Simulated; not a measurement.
# Gap series from Pd(100) / 4.75 Å vacuum / Pd(100), part 2 of 2

Wanted: the decay constant and apparent barrier from a series of gaps about Pd(100) / 4.75 Å vacuum / Pd(100).

unnamed code; plane-wave DFT, PBE, PAW files; density and current solved under bias between two reservoirs (Landauer), atoms on ideal sites; PAW set soft_1.

So far, I/V at the lowest positive bias, per cell (G₀): step 2 (the sweep at 4.75 Å) 0.0964.

## Step 3: Gap of 6.5 Å, plane to plane

The electrodes are moved to 6.5 Å; the physical settings stay.

The cell differs from the one that the last finished run ended in (c 65.428 → 67.178 Å).

File input.yaml:

```yaml
crystal:
  lattice:
    - [2.7505039575, 0.0, 0.0]
    - [0.0, 2.7505039575, 0.0]
    - [0.0, 0.0, 67.1776]
  atoms:
    - { symbol: Pd, position: [0.0, 0.0, 0.1042014005] }
    - { symbol: Pd, position: [0.5, 0.5, 0.1331530153] }
    - { symbol: Pd, position: [0.0, 0.0, 0.1621046301] }
    - { symbol: Pd, position: [0.5, 0.5, 0.1910562449] }
    - { symbol: Pd, position: [0.0, 0.0, 0.2200078598] }
    - { symbol: Pd, position: [0.5, 0.5, 0.2489594746] }
    - { symbol: Pd, position: [0.0, 0.0, 0.2779110894] }
    - { symbol: Pd, position: [0.5, 0.5, 0.3068627042] }
    - { symbol: Pd, position: [0.0, 0.0, 0.3358143191] }
    - { symbol: Pd, position: [0.5, 0.5, 0.3647659339] }
    - { symbol: Pd, position: [0.0, 0.0, 0.3937175487] }
    - { symbol: Pd, position: [0.5, 0.5, 0.4226691635] }
    - { symbol: Pd, position: [0.0, 0.0, 0.4516207784] }
    - { symbol: Pd, position: [0.0, 0.0, 0.5483792216] }
    - { symbol: Pd, position: [0.5, 0.5, 0.5773308365] }
    - { symbol: Pd, position: [0.0, 0.0, 0.6062824513] }
    - { symbol: Pd, position: [0.5, 0.5, 0.6352340661] }
    - { symbol: Pd, position: [0.0, 0.0, 0.6641856809] }
    - { symbol: Pd, position: [0.5, 0.5, 0.6931372958] }
    - { symbol: Pd, position: [0.0, 0.0, 0.7220889106] }
    - { symbol: Pd, position: [0.5, 0.5, 0.7510405254] }
    - { symbol: Pd, position: [0.0, 0.0, 0.7799921402] }
    - { symbol: Pd, position: [0.5, 0.5, 0.8089437551] }
    - { symbol: Pd, position: [0.0, 0.0, 0.8378953699] }
    - { symbol: Pd, position: [0.5, 0.5, 0.8668469847] }
    - { symbol: Pd, position: [0.0, 0.0, 0.8957985995] }
kpoints:
  mp_grid: { grid: [7, 7, 1] }
hamiltonian:
  xc: pbe
  pseudopotentials: { kind: paw, paw: { folder: soft_1 } }
scf:
  occupations: { method: fermi_dirac, width: 0.1 }
  max_iter: 80
output:
  current_voltage:
    leads: [[5, 7], [18, 20]]
    bias: [0.6]
    kmesh: [20, 20]
    de: 0.036
    electrode_ends: [12, 13]
  write_potential: true
  write_density: true
  volumetric_format: npy
```

Started as:

```
dft run input.yaml --threads 4 --pin off --max-ram 15360MiB --backend cpu --events-out ev --progress --plain --runs-dir out
```

Numbers of over 12 decimals in the logs are rounded to 6 here.

What it wrote:

```text
[...]
Crystal: 26 atoms, lattice volume = 508.217 Å³
Basis set: ecut = 420 eV, 10141 PW (Γ)
Bands: 281, of which v1, the nominal top of the filled ones, is band 234 counted from 1 (233 counted from 0)
Symmetry: 16 space group operations
[...]
k-points: 10 of 49
[...]
k-point 2: bands = [... 230 lower, 13.1968, 13.1968, 13.3414, 13.3414, 13.3933, 13.3933, 13.4723, 13.4723, ... 43 higher]
  k-point 9: bands = [... 230 lower, 13.9501, 13.9501, 13.9599, 13.9599, 16.0482, 16.0485, 16.6025, 16.6035, ... 43 higher]
--- Current–voltage curve ---
[...]
electrodes : end at 30.34 and 36.84 Å
  density    : 315 bands, filled at a thermal energy of 1.000e-1 eV; current at 300 K
[...]
At 0 V the conductance is 2.3688e-7 S, 3.1312e12 S/m².
[key lines of the parts left out:]
SCF converged after 14 iterations
Free energy (F): -181293.469722 eV
Fermi energy:    13.607270 eV
```

It took 14 min on 4 threads of Arm Neoverse V1, shared host; peak memory 4.4 GiB; 42 min of CPU time.

Numbers from this step:

```
free energy                               : -181293.4697 eV
energy at zero smearing                   : -181292.6372 eV
Fermi energy                              : 13.61 eV
conductance at 0 V                        : 3.13e12 S/m²
conductance at 0 V per cell               : 0.003057 G₀
current at 0.6 V                          : 1.49e-7 A
voltage drop at 0.6 V                     : 0.5994 V
I/V at the lowest positive bias, per cell : 0.003199 G₀
```

Cell area 7.565 Å². Current through one cell, I against bias:

```tsv
bias (V)	current through one cell, I (nA)
0.000	0
0.600	149
```

I/V at 0.6 V is 0.003199 G0 per cell, against 0.09641 at 4.75 Å.

## Step 4: The sweep at 3.25 Å, gap 3.25 A, plane to plane

The gap changes to 3.25 Å.

The cell differs from the one that the last finished run ended in (c 67.178 → 63.928 Å).

File input.yaml:

```yaml
crystal:
  lattice:
    - [2.7505039575, 0.0, 0.0]
    - [0.0, 2.7505039575, 0.0]
    - [0.0, 0.0, 63.9276]
  atoms:
    - { symbol: Pd, position: [0.0, 0.0, 0.1094988706] }
    - { symbol: Pd, position: [0.5, 0.5, 0.1399223497] }
    - { symbol: Pd, position: [0.0, 0.0, 0.1703458287] }
    - { symbol: Pd, position: [0.5, 0.5, 0.2007693078] }
    - { symbol: Pd, position: [0.0, 0.0, 0.2311927868] }
    - { symbol: Pd, position: [0.5, 0.5, 0.2616162659] }
    - { symbol: Pd, position: [0.0, 0.0, 0.292039745] }
    - { symbol: Pd, position: [0.5, 0.5, 0.322463224] }
    - { symbol: Pd, position: [0.0, 0.0, 0.3528867031] }
    - { symbol: Pd, position: [0.5, 0.5, 0.3833101821] }
    - { symbol: Pd, position: [0.0, 0.0, 0.4137336612] }
    - { symbol: Pd, position: [0.5, 0.5, 0.4441571403] }
    - { symbol: Pd, position: [0.0, 0.0, 0.4745806193] }
    - { symbol: Pd, position: [0.0, 0.0, 0.5254193807] }
    - { symbol: Pd, position: [0.5, 0.5, 0.5558428597] }
    - { symbol: Pd, position: [0.0, 0.0, 0.5862663388] }
    - { symbol: Pd, position: [0.5, 0.5, 0.6166898179] }
    - { symbol: Pd, position: [0.0, 0.0, 0.6471132969] }
    - { symbol: Pd, position: [0.5, 0.5, 0.677536776] }
    - { symbol: Pd, position: [0.0, 0.0, 0.707960255] }
    - { symbol: Pd, position: [0.5, 0.5, 0.7383837341] }
    - { symbol: Pd, position: [0.0, 0.0, 0.7688072132] }
    - { symbol: Pd, position: [0.5, 0.5, 0.7992306922] }
    - { symbol: Pd, position: [0.0, 0.0, 0.8296541713] }
    - { symbol: Pd, position: [0.5, 0.5, 0.8600776503] }
    - { symbol: Pd, position: [0.0, 0.0, 0.8905011294] }
kpoints:
  mp_grid: { grid: [7, 7, 1] }
hamiltonian:
  xc: pbe
  pseudopotentials: { kind: paw, paw: { folder: soft_1 } }
scf:
  occupations: { method: fermi_dirac, width: 0.1 }
  max_iter: 80
output:
  current_voltage:
    leads: [[5, 7], [18, 20]]
    bias: [0.6]
    kmesh: [20, 20]
    de: 0.036
    electrode_ends: [12, 13]
  write_potential: true
  write_density: true
  volumetric_format: npy
```

What it wrote:

```text
[...]
Crystal: 26 atoms, lattice volume = 483.630 Å³
Basis set: ecut = 420 eV, 9657 PW (Γ)
Bands: 281, of which v1, the nominal top of the filled ones, is band 234 counted from 1 (233 counted from 0)
Symmetry: 16 space group operations
[...]
k-points: 10 of 49
[...]
k-point 2: bands = [... 230 lower, 14.1346, 14.2307, 14.2707, 14.2779, 14.3154, 14.3304, 14.4029, 14.4080, ... 43 higher]
  k-point 9: bands = [... 230 lower, 14.8522, 14.8580, 14.8925, 14.8927, 16.9643, 16.9993, 17.4866, 17.5770, ... 43 higher]
--- Current–voltage curve ---
[...]
electrodes : end at 30.34 and 33.59 Å
  density    : 314 bands, filled at a thermal energy of 1.000e-1 eV; current at 300 K
[...]
At 0 V the conductance is 4.6399e-5 S, 6.1332e14 S/m².
[key lines of the parts left out:]
SCF converged after 14 iterations
Free energy (F): -181293.937918 eV
Fermi energy:    14.543929 eV
```

Run time: 12 min. Hardware: 4 threads; peak memory 4.2 GiB.

Numbers from this step:

```yaml
free_energy: -181293.9379 eV
energy_at_zero_smearing: -181293.1069 eV
fermi_energy: 14.54 eV
conductance_at_0_v: 6.13e14 S/m²
conductance_at_0_v_per_cell: 0.5988 G₀
current_at_0p6_v: 2.24e-5 A
voltage_drop_at_0p6_v: 0.5106 V
i_v_at_the_lowest_positive_bias_per_cell: 0.4811 G₀
```

Cell area 7.565 Å². The current through one cell, I by bias:

```tsv
bias (V)	current through one cell, I (μA)
0.000	0
0.600	22.4
```

I/V at 0.6 V is 0.4811 G0 per cell, against 0.003199 at 6.5 Å.

By hand for the two widest gaps: β = ln(0.0964/0.00320) / (6.5 − 4.75) Å = 1.95 Å⁻¹, and ħ²β²/8m = 0.9525 eV Å² × β² = 3.61 eV.

## Step 5: All levels side by side

Times are for 4 threads of Arm Neoverse V1, shared host. Results by setting:

```tsv
no.	gap (A, plane to plane)	I/V at the lowest positive bias, per cell (G₀)	current at 0.6 V (A)	time	memory (GiB)
1	3.25	0.4811	2.24e-5	12 min	4.2
2	4.75	0.09641	4.48e-6	12 min	4.8
3	6.5	0.003199	1.49e-7	14 min	4.4
```

The runs together. The transmission per spin at 0 V, zone mean by energy, zero at the Fermi level:

```tsv
energy (eV)	3.25	4.75	6.5
-0.288	0.887	0.136	0.00352
-0.252	0.863	0.152	0.00408
-0.216	0.876	0.136	0.00329
-0.180	0.845	0.125	0.00282
-0.144	0.822	0.122	0.00329
-0.108	0.798	0.108	0.00326
-0.072	0.745	0.104	0.00299
-0.036	0.659	0.0990	0.00304
0.000	0.569	0.0869	0.00286
0.036	0.526	0.0922	0.00314
0.072	0.523	0.0892	0.00304
0.108	0.534	0.0888	0.00303
0.144	0.487	0.0870	0.00300
0.180	0.497	0.0884	0.00306
0.216	0.490	0.0860	0.00299
0.252	0.485	0.0887	0.00314
0.288	0.487	0.0885	0.00317
```

## Step 6: Results

- I/V at 0.6 V, gap 3.25 Å: 0.4811 G0 per cell
- I/V at 0.6 V, gap 4.75 Å: 0.09641 G0 per cell
- I/V at 0.6 V, gap 6.5 Å: 0.003199 G0 per cell
- decay constant β over all gaps: 1.55 Å⁻¹
- decay constant β between the two widest gaps: 1.95 Å⁻¹
- apparent barrier ħ²β²/8m from the widest gaps: 3.61 eV

In words: Between the two widest gaps the current (at 0.6 V) falls by a factor of 7.0 per ångström (β = 1.9 Å⁻¹), an apparent barrier of 3.6 eV. The gaps are counted from plane to plane of nuclei. Over all gaps β is 1.6 Å⁻¹, lower, since the current saturates towards contact (0.48 G0 per cell at 3.25 Å). An apparent barrier under the work function is expected while the two surface potentials overlap. At 0.6 V the share of the bias that falls between the cuts in the two leads rises from 85 % at 3.25 Å to 99.9 % at 6.5 Å. On every other k-point the current at 4.75 Å differs by up to 2.4 % (at 0.6 V), a sign, though no proof, that the mesh serves.

[Logs are printed without paths, hosts, clocks, repeated set-up lines and the standing remarks that a program may print on its own settings, such as how far it seeks lower states.]

[Hosts, paths, dates, database ids (printed as entryN), source tags and the programs' standing remarks are cut or masked in the printed files.]
